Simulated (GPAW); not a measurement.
# Work function of W2C(OH)2 MXene monolayer at several levels

Aim: the work function of both faces of W2C(OH)2 MXene monolayer, and its spread over functionals and bases.

Program: GPAW 26.7.0. Level of theory: GPAW, PAW setups; layer in a repeated cell with vacuum, relaxation of atoms and in-plane cell, in the first sound run; inputs show where later runs differ. Results are calculated unless marked as measured.

### 1. The structure

The cell holds 7 atoms: 2 H, 2 O, 2 W and 1 C. Its edges and angles: a = 3.125 Å, b = 3.125 Å, c = 24.644 Å, α = 90.0°, β = 90.0°, γ = 120.0°. Vacuum lies along c.

### 2. Relaxing the atoms

The atoms are relaxed first, since the surface dipole, and with it the work function, follows the positions of the outer layers.

run.py reads:

```python
import json
import numpy as np
from ase import Atoms
from ase.filters import FrechetCellFilter
from ase.optimize import BFGS
from gpaw import GPAW, PW

slab = Atoms(
    ['H', 'O', 'W', 'C', 'W', 'O', 'H'],
    positions=[
        [-0.00000, 1.80446, 9.00000],
        [-0.00000, 1.80446, 9.98000],
        [1.56270, 0.90223, 11.08899],
        [0.00000, 0.00000, 12.32220],
        [-0.00000, 1.80446, 13.55540],
        [1.56270, 0.90223, 14.66439],
        [1.56270, 0.90223, 15.64439]],
    cell=[[3.12541, 0.0, 0.0], [-1.5627, 2.70668, 0.0], [0.0, 0.0, 24.6444]],
    pbc=[True, True, True])

slab.calc = GPAW(mode=PW(600), xc='PBE', kpts={'size': (12, 12, 1), 'gamma': True},
                 occupations={'name': 'fermi-dirac', 'width': 0.05}, nbands='160%',
                 convergence={'density': 1e-05}, maxiter=200,
                 symmetry={'tolerance': 1e-3}, txt='slab.txt')
result = {}
# The in-plane cell is free; stress needs a cell that repeats along all three vectors
path = []
opt = BFGS(FrechetCellFilter(slab, mask=[1, 1, 0, 0, 0, 1]), maxstep=0.2)
opt.attach(lambda: path.append((slab.get_potential_energy(), slab.positions.tolist(), slab.get_forces().tolist())))
result['relaxed'] = bool(opt.run(fmax=0.02, steps=45))
result['path'] = path
result['cell'] = slab.cell.tolist()
print('in-plane lattice', slab.cell.cellpar().round(4)[[0, 1, 5]])
energy = slab.get_potential_energy()
fermi = slab.calc.get_fermi_level()
v = slab.calc.get_electrostatic_potential().mean((0, 1)) - fermi
n = slab.calc.get_pseudo_density().mean((0, 1))
L = slab.cell[2, 2]
z = np.arange(len(v)) * L / len(v)
low, high = slab.positions[:, 2].min(), slab.positions[:, 2].max()
below, above = np.interp([low - 6.8, high + 6.8], z, v)
slopes = [np.interp(x, z, np.gradient(v, z)) for x in (low - 6.8, high + 6.8)]
eps = np.array([[slab.calc.get_eigenvalues(k, s) for k in range(len(slab.calc.get_ibz_k_points()))]
                for s in range(slab.calc.get_number_of_spins())]) - fermi
top, bottom = eps[eps < 0].max(), eps[eps > 0].min()
dipole = slab.get_dipole_moment()[2]
print(f'energy {energy:.4f} eV, Fermi level {fermi:.4f} eV, dipole {dipole:.5f} e A')
print(f'potential 6.8 A off the faces, from the Fermi level: lower {below:.4f} eV, upper {above:.4f} eV')
print(f'slope of the potential there: lower {slopes[0]:.5f}, upper {slopes[1]:.5f} eV/A')
print(f'nearest levels on the mesh: {top:.4f} and {bottom:.4f} eV')
print('magnetic moment', round(slab.get_magnetic_moment(), 3))
result.update(energy=energy, fermi=fermi, dipole=dipole, below=below, above=above, slopes=slopes, edges=[top, bottom],
              z=z.tolist(), v=v.tolist(), n=n.tolist(), positions=slab.positions.tolist(),
              forces=slab.get_forces(apply_constraint=False).tolist(), moments=slab.get_magnetic_moments().tolist())
json.dump(result, open('result.json', 'w'))
```

Launch:

```console
$ OMP_NUM_THREADS=1 OPENBLAS_NUM_THREADS=1 python run.py
```

The log of the run:

```text
Step          Energy          fmax
BFGS:    0      -50.728703        3.877861
BFGS:    1      -51.189546        2.761210
BFGS:    2      -52.136351        1.029662
BFGS:    3      -51.970220        3.405107
BFGS:    4      -52.194649        0.652620
BFGS:    5      -52.211879        0.599482
BFGS:    6      -52.325260        0.346018
BFGS:    7      -52.337084        0.288189
BFGS:    8      -52.358804        0.418098
BFGS:    9      -52.386579        0.649695
BFGS:   10      -52.476932        1.057079
BFGS:   11      -52.517621        0.937933
BFGS:   12      -52.536192        0.555355
BFGS:   13      -52.544357        0.150186
BFGS:   14      -52.545948        0.008036
in-plane lattice [  3.2862   3.2862 120.    ]
energy -52.5358 eV, Fermi level 1.5804 eV, dipole -0.00005 e A
potential 6.8 A off the faces, from the Fermi level: lower 2.1526 eV, upper 2.1531 eV
slope of the potential there: lower -0.00058, upper 0.00036 eV/A
nearest levels on the mesh: -0.0333 and 0.0159 eV
magnetic moment 0.0
```

The job ended after 30 min (1 thread of Arm Neoverse V1, shared host; peak memory 0.75 GiB).

This step gave:

| Property | Result |
| --- | --- |
| dipole along the normal | -4.82e-5 e·Å |
| levels nearest the Fermi level on the mesh | -0.03327, 0.01590 eV from the Fermi level |

The electrostatic potential energy of an electron (without an applied field's), less the Fermi level, planar mean oscillates, so the rows of the table below give means over windows of 1 Å about each position, cut where the curve ends. Its maxima inside the range that stand out by 2 % of the span (Å: eV): 9.4: -0.271, 10.5: -6.41, 12.1: -15.0, 12.6: -15.0, 14.2: -6.40, 15.2: -0.269. Its minima: 9.1: -1.11, 10.1: -9.76, 11.4: -23.4, 12.3: -16.3, 13.3: -23.4, 14.5: -9.76, 15.6: -1.11.

Electrostatic potential energy of an electron (without an applied field's), less the Fermi level, planar mean against z; means over each step:

z (Å), electrostatic potential energy of an electron (without an applied field's), less the Fermi level, planar mean (eV) and a bar from the least value:
```
        0        2.2 ##############################
        1        2.2 ##############################
        2        2.2 ##############################
        3        2.2 ##############################
        4        2.1 ##############################
        5        2.1 ##############################
        6        2.1 ##############################
        7        1.9 ##############################
        8        1.4 #############################
        9       -0.3 ###########################
       10       -6.3 ##################
       11      -15.8 #####
       12      -17.1 ###
       13      -19.5 
       14      -10.5 ############
       15       -3.7 ######################
       16        0.2 ###########################
       17        1.7 #############################
       18        2.0 ##############################
       19        2.1 ##############################
       20        2.1 ##############################
       21        2.2 ##############################
       22        2.2 ##############################
       23        2.2 ##############################
       24        2.2 ##############################
```

The pseudo valence density, planar mean oscillates, so the rows of the table below give means over windows of 1.41 Å about each position, cut where the curve ends. Its maxima inside the range that stand out by 2 % of the span (Å: e/Å³): 10.0: 0.816, 11.4: 1.46, 13.2: 1.46, 14.6: 0.816. Its minima: 10.7: 0.497, 12.3: 0.757, 13.9: 0.497.

The pseudo valence density, planar mean by z; means over each step:

```csv
z (Å),"pseudo valence density, planar mean (e/Å³)"
3.52,2.1e-5
4.93,1.5e-4
6.34,8.9e-4
7.75,0.00665
9.16,0.215
10.57,0.748
11.98,0.977
13.39,0.983
14.80,0.515
16.21,0.0404
17.62,0.00200
19.03,3.6e-4
20.44,5.6e-5
```

The relaxation lowered the energy of the cell by 1.83 eV (energies extrapolated to zero smearing; the optimiser's log prints free energies). The largest force left on a free atom is 0.0080 eV/Å.

### 3. Plane waves, PBE

With the geometry fixed, the planar mean of the potential gives the vacuum level on each side.

This step: GPAW, PAW setups; slab in vacuum (GPAW 26.7.0).

The cell differs from the one that the last finished run ended in (c 24.644 → 24.488 Å).

run.py reads:

```python
import json
import numpy as np
from ase import Atoms
from gpaw import GPAW, PW

slab = Atoms(
    ['H', 'O', 'W', 'C', 'W', 'O', 'H'],
    positions=[
        [-0.00000, 1.89730, 9.00000],
        [-0.00000, 1.89730, 9.97852],
        [1.64310, 0.94865, 11.29956],
        [0.00000, 0.00000, 12.24418],
        [-0.00000, 1.89730, 13.18880],
        [1.64310, 0.94865, 14.50984],
        [1.64310, 0.94865, 15.48836]],
    cell=[[3.28621, -0.0, 0.0], [-1.6431, 2.84594, 0.0], [0.0, 0.0, 24.4884]],
    pbc=[True, True, False])

slab.calc = GPAW(mode=PW(500), xc='PBE', kpts={'size': (12, 12, 1), 'gamma': True},
                 occupations={'name': 'fermi-dirac', 'width': 0.05}, nbands='160%',
                 convergence={'density': 1e-05}, maxiter=200,
                 poissonsolver={'dipolelayer': 'xy'},
                 symmetry={'tolerance': 1e-3}, txt='slab.txt')
result = {}
energy = slab.get_potential_energy()
fermi = slab.calc.get_fermi_level()
v = slab.calc.get_electrostatic_potential().mean((0, 1)) - fermi
n = slab.calc.get_pseudo_density().mean((0, 1))
L = slab.cell[2, 2]
z = np.arange(len(v)) * L / len(v)
low, high = slab.positions[:, 2].min(), slab.positions[:, 2].max()
below, above = np.interp([low - 6.8, high + 6.8], z, v)
slopes = [np.interp(x, z, np.gradient(v, z)) for x in (low - 6.8, high + 6.8)]
eps = np.array([[slab.calc.get_eigenvalues(k, s) for k in range(len(slab.calc.get_ibz_k_points()))]
                for s in range(slab.calc.get_number_of_spins())]) - fermi
top, bottom = eps[eps < 0].max(), eps[eps > 0].min()
dipole = slab.get_dipole_moment()[2]
print(f'energy {energy:.4f} eV, Fermi level {fermi:.4f} eV, dipole {dipole:.5f} e A')
print(f'potential 6.8 A off the faces, from the Fermi level: lower {below:.4f} eV, upper {above:.4f} eV')
print(f'slope of the potential there: lower {slopes[0]:.5f}, upper {slopes[1]:.5f} eV/A')
print(f'nearest levels on the mesh: {top:.4f} and {bottom:.4f} eV')
print('magnetic moment', round(slab.get_magnetic_moment(), 3))
result.update(energy=energy, fermi=fermi, dipole=dipole, below=below, above=above, slopes=slopes, edges=[top, bottom],
              z=z.tolist(), v=v.tolist(), n=n.tolist(), positions=slab.positions.tolist(),
              forces=slab.get_forces(apply_constraint=False).tolist(), moments=slab.get_magnetic_moments().tolist())
json.dump(result, open('result.json', 'w'))
```

The log of the run:

```text
energy -51.8306 eV, Fermi level 1.5947 eV, dipole -0.00056 e A
potential 6.8 A off the faces, from the Fermi level: lower 2.1612 eV, upper 2.1735 eV
slope of the potential there: lower -0.00001, upper 0.00001 eV/A
nearest levels on the mesh: -0.0347 and 0.0158 eV
magnetic moment 0.0
```

Run time: 2 min. Hardware: 1 thread; peak memory 0.3 GiB.

Numbers from this step:

```
dipole along the normal                    : -5.60e-4 e·Å
levels nearest the Fermi level on the mesh : -0.03466, 0.01579 eV from the Fermi level
upper work function                        : 2.174 eV
lower work function                        : 2.161 eV
```

The electrostatic potential energy of an electron (without an applied field's), less the Fermi level, planar mean by z:

z (Å), electrostatic potential energy of an electron (without an applied field's), less the Fermi level, planar mean (eV) and a bar from the least value:
```
      0.0        2.2 ##############################
      0.5        2.2 ##############################
      1.0        2.2 ##############################
      1.5        2.2 ##############################
      2.0        2.2 ##############################
      2.5        2.2 ##############################
      3.0        2.2 ##############################
      3.5        2.2 ##############################
      4.0        2.2 ##############################
      4.5        2.2 ##############################
      5.0        2.1 ##############################
      5.5        2.1 ##############################
      6.0        2.1 ##############################
      6.5        2.0 ##############################
      7.0        1.9 ##############################
      7.5        1.7 #############################
      8.0        1.4 #############################
      8.5        0.6 ############################
      9.0       -1.1 ##########################
      9.5       -1.2 ##########################
     10.0       -9.7 ###############
     10.5       -7.0 ###################
     11.0      -18.6 ####
     11.5      -21.7 
     12.0      -15.1 ########
     12.5      -15.0 #########
     13.0      -21.9 
     13.5      -18.3 #####
     14.0       -6.9 ###################
     14.5       -9.7 ###############
     15.0       -1.1 ##########################
     15.5       -1.1 ##########################
     16.0        0.6 ############################
     16.5        1.4 #############################
     17.0        1.8 #############################
     17.5        2.0 ##############################
     18.0        2.1 ##############################
     18.5        2.1 ##############################
     19.0        2.1 ##############################
     19.5        2.2 ##############################
     20.0        2.2 ##############################
     20.5        2.2 ##############################
     21.0        2.2 ##############################
     21.5        2.2 ##############################
     22.0        2.2 ##############################
     22.5        2.2 ##############################
     23.0        2.2 ##############################
     23.5        2.2 ##############################
     24.0        2.2 ##############################
```

The pseudo valence density, planar mean oscillates, so the rows of the table below give means over windows of 1.34 Å about each position, cut where the curve ends. Its maxima inside the range that stand out by 2 % of the span (Å: e/Å³): 9.9: 0.810, 11.3: 1.47, 13.2: 1.47, 14.5: 0.810. Its minima: 10.5: 0.486, 12.2: 0.756, 14.0: 0.486.

Table of pseudo valence density, planar mean by z; means over each step:

```csv
z (Å),"pseudo valence density, planar mean (e/Å³)"
4.69,1.2e-4
6.03,6.7e-4
7.37,0.00361
8.71,0.0906
10.05,0.589
11.39,1.05
12.73,1.03
14.07,0.700
15.41,0.205
16.75,0.00734
18.09,0.00104
19.43,2.0e-4
20.77,3.2e-5
```

Force by atom:

```csv
atom,x (eV/Å),y (eV/Å),z (eV/Å),size
H1,0.0000,0.0000,-0.0940,0.0940
O2,0.0000,0.0000,0.0705,0.0705
W3,0.0000,0.0000,0.0057,0.0057
C4,0.0000,0.0000,0.0000,0.0000
W5,0.0000,0.0000,-0.0057,0.0057
O6,0.0000,0.0000,-0.0705,0.0705
H7,0.0000,0.0000,0.0940,0.0940
```

The potential is flat to 1.2e-5 eV/Å where it is read, so the vacuum is wide enough.

### 4. Self-consistent run: xc = "vdW-DF2"

The same geometry under vdW-DF2, to see how far the functional moves the levels against the vacuum (the van der Waals functionals take revPBE setups).

run.py, as its differences from that of step 3:

```diff
@@ -18,3 +18,3 @@
 
-slab.calc = GPAW(mode=PW(500), xc='PBE', kpts={'size': (12, 12, 1), 'gamma': True},
+slab.calc = GPAW(mode=PW(500), xc='vdW-DF2', kpts={'size': (12, 12, 1), 'gamma': True},
                  occupations={'name': 'fermi-dirac', 'width': 0.05}, nbands='160%',
```

The log of the run:

```text
energy -378.8851 eV, Fermi level 1.0018 eV, dipole -0.00056 e A
potential 6.8 A off the faces, from the Fermi level: lower 3.0146 eV, upper 3.0270 eV
slope of the potential there: lower -0.00140, upper 0.00140 eV/A
nearest levels on the mesh: -0.0277 and 0.0154 eV
magnetic moment 0.0
```

Run time: 5.4 min. Hardware: 1 thread; peak memory 0.51 GiB.

This step gave:

```yaml
dipole_along_the_normal: -5.59e-4 e·Å
levels_nearest_the_fermi_level_on_the_mesh: -0.02773, 0.01544 eV from the Fermi level
upper_work_function: 3.027 eV
lower_work_function: 3.015 eV
```

The electrostatic potential energy of an electron (without an applied field's), less the Fermi level, planar mean oscillates, so the rows of the table below give means over windows of 1 Å about each position, cut where the curve ends. Its maxima inside the range that stand out by 2 % of the span (Å: eV): 9.3: 0.0957, 10.4: -6.50, 12.0: -15.0, 12.5: -15.0, 14.1: -6.50, 15.2: 0.107. Its minima: 9.0: -0.650, 10.0: -9.60, 11.3: -23.7, 12.2: -16.3, 13.2: -23.7, 14.4: -9.59, 15.5: -0.638.

The electrostatic potential energy of an electron (without an applied field's), less the Fermi level, planar mean by z; means over each step:

```csv
z (Å),"electrostatic potential energy of an electron (without an applied field's), less the Fermi level, planar mean (eV)"
0,3.02
1,3.02
2,3.01
3,3.01
4,3.00
5,2.98
6,2.91
7,2.69
8,1.99
9,-0.0114
10,-6.55
11,-17.3
12,-16.6
13,-20.0
14,-9.84
15,-2.73
16,1.01
17,2.46
18,2.84
19,2.97
20,3.01
21,3.02
22,3.03
23,3.03
24,3.03
```

The pseudo valence density, planar mean oscillates, so the rows of the table below give means over windows of 1.34 Å about each position, cut where the curve ends. Its maxima inside the range that stand out by 2 % of the span (Å: e/Å³): 9.9: 0.817, 11.3: 1.46, 13.2: 1.46, 14.5: 0.817. Its minima: 10.5: 0.483, 12.2: 0.762, 14.0: 0.483.

Table of pseudo valence density, planar mean by z; means over each step:

```csv
z (Å),"pseudo valence density, planar mean (e/Å³)"
3.35,3.9e-5
4.69,1.8e-4
6.03,7.9e-4
7.37,0.00394
8.71,0.0912
10.05,0.590
11.39,1.04
12.73,1.03
14.07,0.699
15.41,0.205
16.75,0.00788
18.09,0.00118
19.43,2.8e-4
20.77,6.0e-5
```

Force by atom:

```csv
atom,x (eV/Å),y (eV/Å),z (eV/Å),size
H1,0.000,0.000,-0.135,0.135
O2,0.000,0.000,-0.386,0.386
W3,0.000,0.000,-0.719,0.719
C4,0.000,0.000,0.000,0.000
W5,0.000,0.000,0.719,0.719
O6,0.000,0.000,0.386,0.386
H7,0.000,0.000,0.135,0.135
```

The upper face's work function is 3.027 eV, against 2.174 eV in the first plane-wave PBE run at this geometry.

### 5. Self-consistent run: xc = "RPBE"

The same geometry under RPBE, to see how far the functional moves the levels against the vacuum.

run.py, as its differences from that of step 4:

```diff
@@ -18,3 +18,3 @@
 
-slab.calc = GPAW(mode=PW(500), xc='vdW-DF2', kpts={'size': (12, 12, 1), 'gamma': True},
+slab.calc = GPAW(mode=PW(500), xc='RPBE', kpts={'size': (12, 12, 1), 'gamma': True},
                  occupations={'name': 'fermi-dirac', 'width': 0.05}, nbands='160%',
```

The log of the run:

```text
energy -49.3524 eV, Fermi level 1.7278 eV, dipole -0.00056 e A
potential 6.8 A off the faces, from the Fermi level: lower 2.0466 eV, upper 2.0589 eV
slope of the potential there: lower -0.00023, upper 0.00023 eV/A
nearest levels on the mesh: -0.0086 and 0.0072 eV
magnetic moment 0.0
```

Elapsed: 2 min, on 1 thread; peak memory 0.3 GiB.

This step gave:

- dipole along the normal: -5.60e-4 e·Å
- levels nearest the Fermi level on the mesh: -0.008624, 0.007213 eV from the Fermi level
- upper work function: 2.059 eV
- lower work function: 2.047 eV

The electrostatic potential energy of an electron (without an applied field's), less the Fermi level, planar mean oscillates, so the rows of the table below give means over windows of 1 Å about each position, cut where the curve ends. Its maxima inside the range that stand out by 2 % of the span (Å: eV): 9.3: -0.441, 10.4: -6.62, 12.0: -15.0, 12.5: -15.0, 14.1: -6.61, 15.2: -0.430. Its minima: 9.0: -1.28, 10.0: -9.94, 11.3: -23.6, 12.2: -16.4, 13.2: -23.6, 14.4: -9.93, 15.5: -1.27.

Electrostatic potential energy of an electron (without an applied field's), less the Fermi level, planar mean against z; means over each step:

z (Å), electrostatic potential energy of an electron (without an applied field's), less the Fermi level, planar mean (eV) and a bar from the least value:
```
        0        2.0 ##############################
        1        2.0 ##############################
        2        2.0 ##############################
        3        2.0 ##############################
        4        2.0 ##############################
        5        2.0 ##############################
        6        2.0 ##############################
        7        1.8 ##############################
        8        1.1 #############################
        9       -0.6 ##########################
       10       -6.9 ##################
       11      -17.2 ####
       12      -16.7 ####
       13      -19.9 
       14       -9.9 ##############
       15       -3.2 #######################
       16        0.2 ############################
       17        1.6 #############################
       18        1.9 ##############################
       19        2.0 ##############################
       20        2.0 ##############################
       21        2.1 ##############################
       22        2.1 ##############################
       23        2.1 ##############################
       24        2.1 ##############################
```

The upper face's work function is 2.059 eV, against 2.174 eV in the first plane-wave PBE run at this geometry.

(Part 1 of 2 ends here.)

[Logs are printed without paths, hosts, clocks, repeated set-up lines and the standing remarks that a program may print on its own settings, such as how far it seeks lower states.]

[Hosts, paths, dates, database ids (printed as entryN), source tags and the programs' standing remarks are cut or masked in the printed files.]
